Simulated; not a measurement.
# Ballistic channels in a five-layer Al(100) film: Sharvin formula and quantum-well subbands

I have a computed ballistic conductance for a free-standing Al(100) film of five atomic layers, with the current in the plane, and I want to know whether its size makes sense. The number of channels per width sets the lowest resistance that such a film can have between two ideal contacts, however clean it is. Aluminium is the textbook nearly-free-electron metal, so I count free-electron channels twice: as if the film were a slice of bulk, and then with its subbands.

## Channels in a slice of bulk

In the ballistic limit each open channel, counted per spin, contributes $G_0=2e^2/h$ to the conductance, the factor 2 standing for the two spins. I need only count the transverse states that carry current forward.

I take the electrons as free, with the density of the film's valence electrons. For a cross-section $Wd$, the transverse wavevectors have density $Wd/(2\pi)^2$. The forward-moving states at the Fermi level project onto a disc of area $\pi k_F^2$, which gives the Sharvin count

$$M_S=\frac{Wd}{(2\pi)^2}\,\pi k_F^2=\frac{Wd\,k_F^2}{4\pi}.$$

The film is much wider than one cell. Since the count is proportional to width, I quote it per cell width $W$. The thickness $d$ gives every layer one full bulk spacing, so the edges of the positive background (jellium) lie half a spacing outside the outermost atomic planes.

| quantity | symbol | value | unit | origin |
| --- | --- | --- | --- | --- |
| valence electrons in the cell | $Z$ | 15 | – | from the group of the element |
| width of the cell across the current | $W$ | 2.862 | Å | from the cell |
| period along the current | $P$ | 2.862 | Å | from the cell |
| thickness, layers times the bulk layer spacing | $d$ | 10.12 | Å | from the cell |
| largest error estimate of the full conductance (mostly its k mesh) | $\delta_G$ | 5.3 | % | computed [1] |

[1] Computed: unnamed code, plane-wave DFT, PBE, PAW files; ballistic transport by layer matching (Landauer), zero bias; PAW set soft_1.

Constants: $G_0$ = 7.7481×10⁻⁵ S.

The number of electrons per area is

$$n_s=\frac{Z}{WP}=\frac{15}{2.862\times2.862}=1.831\ \text{Å}^{-2}.$$

Filling a Fermi sphere with the density $n_s/d$ gives

$$k_F=\left(\frac{3\pi^2n_s}{d}\right)^{1/3}=\left(\frac{54.21}{10.12}\right)^{1/3}=1.750\ \text{Å}^{-1},$$

and hence

$$M_S=\frac{2.862\times10.12\times1.750^2}{4\pi}=7.06.$$

## Where to put the walls

Across so thin a film $k_z$ is not continuous. I replace the surface barrier by hard walls a distance $d_w$ apart, so that $k_z=j\pi/d_w$ with $j=1,2,\dots$ A hard wall forces the wavefunctions to zero. If it stood at the jellium edge, the well would hold too few electrons at the bulk $k_F$. The walls must therefore stand further out, which also imitates the spill-out of the electrons.

I fix their position by asking that a thick film be neutral at the bulk $k_F$. A subband with Fermi wavevector $k_j$ holds $k_j^2/2\pi$ electrons per area, both spins included. For many subbands, the sum from $j=1$ is the integral from zero less half the term at $j=0$:

$$\sum_j\frac{k_F^2-(j\pi/d_w)^2}{2\pi}\simeq\frac{d_wk_F^3}{3\pi^2}-\frac{k_F^2}{4\pi}.$$

Setting this equal to $k_F^3d/3\pi^2$ gives $d_w-d=3\pi/4k_F$, or $3\pi/8k_F$ on each side. I carry this thick-film result over to five layers:

$$d_w=10.12+\frac{3\pi}{4\times1.750}=11.47\ \text{Å},\qquad \frac{\pi}{d_w}=\frac{\pi}{11.47}=0.2739\ \text{Å}^{-1}.$$

## Filling the subbands

In the thin film I keep the density per area exact and let the Fermi wavevector adjust to $k_F'$. With $k_j^2=k_F'^2-(j\pi/d_w)^2$ and $J$ filled subbands,

$$2\pi n_s=\sum_{j=1}^{J}k_j^2=Jk_F'^2-\left(\frac{\pi}{d_w}\right)^2\frac{J(J+1)(2J+1)}{6}.$$

I solve this for $k_F'^2$ with $J=1,2,\dots$ in turn and stop at the first $J$ for which $k_F'$ lies below the next threshold, $(J+1)\pi/d_w$. Five subbands are too few: $k_F'$ would be about 1.8 Å⁻¹, above the sixth threshold at about 1.6 Å⁻¹. Six suffice:

$$k_F'^2=\frac{11.50+0.2739^2\times91}{6}=3.055\ \text{Å}^{-2}.$$

Its root, about 1.7 Å⁻¹, is below the seventh threshold at about 1.9 Å⁻¹. The subband wavevectors follow.

subbands of the well (from k_j² = k_F′² − (jπ/d_w)²):

| j | k_j (1/Å) |
| --- | --- |
| 1 | 1.726 |
| 2 | 1.660 |
| 3 | 1.543 |
| 4 | 1.362 |
| 5 | 1.086 |
| 6 | 0.5952 |

In each subband the transverse wavevector runs from $-k_j$ to $k_j$ in steps of $2\pi/W$, which makes $Wk_j/\pi$ channels per spin. The second column adds up to $\sum k_j=7.972\ \text{Å}^{-1}$, so

$$M=\frac{W}{\pi}\sum_jk_j=\frac{2.862\times7.972}{\pi}=7.26.$$

To see how this joins the bulk formula, I treat the sum over $k_j$ as I treated the density. For a thick film,

$$M\simeq\frac{W}{\pi}\left(\frac{d_wk_F^2}{4}-\frac{k_F}{2}\right)=\frac{Wdk_F^2}{4\pi}+Wk_F\left(\frac{3}{16}-\frac{1}{2\pi}\right).$$

The first term is the Sharvin count. The second is a surface term of roughly 0.1 channel, which accounts for a good part of the 0.20 between my two counts. The rest belongs to the oscillation with thickness, because each new subband enters with a square-root onset.

For the resistance times width I use the subband count:

$$RW=\frac{W}{G_0M}=\frac{2.862\times10^{-4}\ \text{µm}}{7.7481\times10^{-5}\ \text{S}\times7.26}=0.509\ \Omega\,\text{µm}.$$

| step | symbol | value | unit |
| --- | --- | --- | --- |
| sheet density | $n_s$ | 1.831 | 1/Å² |
| bulk Fermi wavevector | $k_F$ | 1.750 | 1/Å |
| Sharvin count | $M_S$ | 7.06 | – |
| width of the well | $d_w$ | 11.47 | Å |
| quantum of k_z | $\pi/d_w$ | 0.2739 | 1/Å |
| number of filled subbands | $J$ | 6 | – |
| square of the film's Fermi wavevector | $k_F'^2$ | 3.055 | 1/Å² |
| sum of the subband wavevectors | $\sum k_j$ | 7.972 | 1/Å |
| channels per spin from the subbands | $M$ | 7.26 | – |
| ballistic resistance times width | $RW$ | 0.509 | Ω µm |

## Against the computed bands

The reference is the number of open channels in the film's bands, computed with density-functional theory (PBE) and averaged over the transverse wavevector and the thermal window of 300 K.

| quantity | model | reference value | unit | model less reference |
| --- | --- | --- | --- | --- |
| channels per spin, subband count | 7.26 | 5.50 (a) | – | +1.76 (+32 %) |
| channels per spin, Sharvin count | 7.06 | 5.50 (a) | – | +1.56 (+28 %) |

(a) Full calculation, as in [1].

Per nanometre of width and per spin, both free-electron counts give roughly 25 channels, and the computed bands give roughly 19. Both estimates have the right magnitude, but both are too high by about three tenths. The error estimate of the full conductance, 5.3 %, is much too small to cover this. Confinement is not the main cause either: putting in the subbands changes the count by only 0.20 and moves it away from the reference.

What both counts lack is the lattice potential. With three valence electrons per atom, the Fermi sphere of aluminium reaches through the zone faces. The subband table shows the same thing in the plane: the first four $k_j$ exceed $\pi/P$, about 1.1 Å⁻¹. There a forward wave can meet a backward wave that differs from it by a reciprocal lattice vector $G$ along the current.

The simplest case is that of two such waves of one subband, coupled by a matrix element $V$. I write $k_x=G/2+\kappa$ and call $k_c$ the transverse wavevector at which the uncoupled Fermi contours cross. Near the crossing, where $\kappa$ is small, the condition for a state at the Fermi level becomes

$$\frac{\hbar^2(k_y^2-k_c^2)}{2m}=\pm\sqrt{\left(\frac{\hbar^2G\kappa}{2m}\right)^2+|V|^2}.$$

It has no solution in a window of width $\delta k_y\simeq2m|V|/\hbar^2k_c$, and there the forward channel is lost. For a matrix element of roughly half an electronvolt and $k_c$ near 1 Å⁻¹, the window is about 0.1 Å⁻¹ wide, a few per cent of the range $2k_j$ of a large subband. Neighbouring layers of the film are shifted by half a cell along the current, so the shortest $G$ couples mainly waves of different subbands. Their windows, and those of oblique reciprocal vectors that turn the forward motion back, are of a similar order. Several per subband bring the loss to the order of ten or twenty per cent. The sign of this cause is thus argued and its size is only rough, but it is large enough to be the main one.

The computed count therefore makes sense, and for aluminium I take the free-electron count as an upper estimate. With 5.50 channels in place of 7.26, the ballistic resistance would be 32 % higher than my value. Thickness alone does not cure the overcount, since the zone faces cut the bulk Fermi sphere too. Steps and roughness play no part in the miss, because both calculations take a flat, perfect film; in a real one they scatter electrons between subbands and lower the conductance further.

Measured cost: 7.2 min on 4 threads of Arm Neoverse V1, shared host (SCF and transmission, PBE, Al, 5 atoms, k-mesh 1×14×14, cutoff 420 eV).
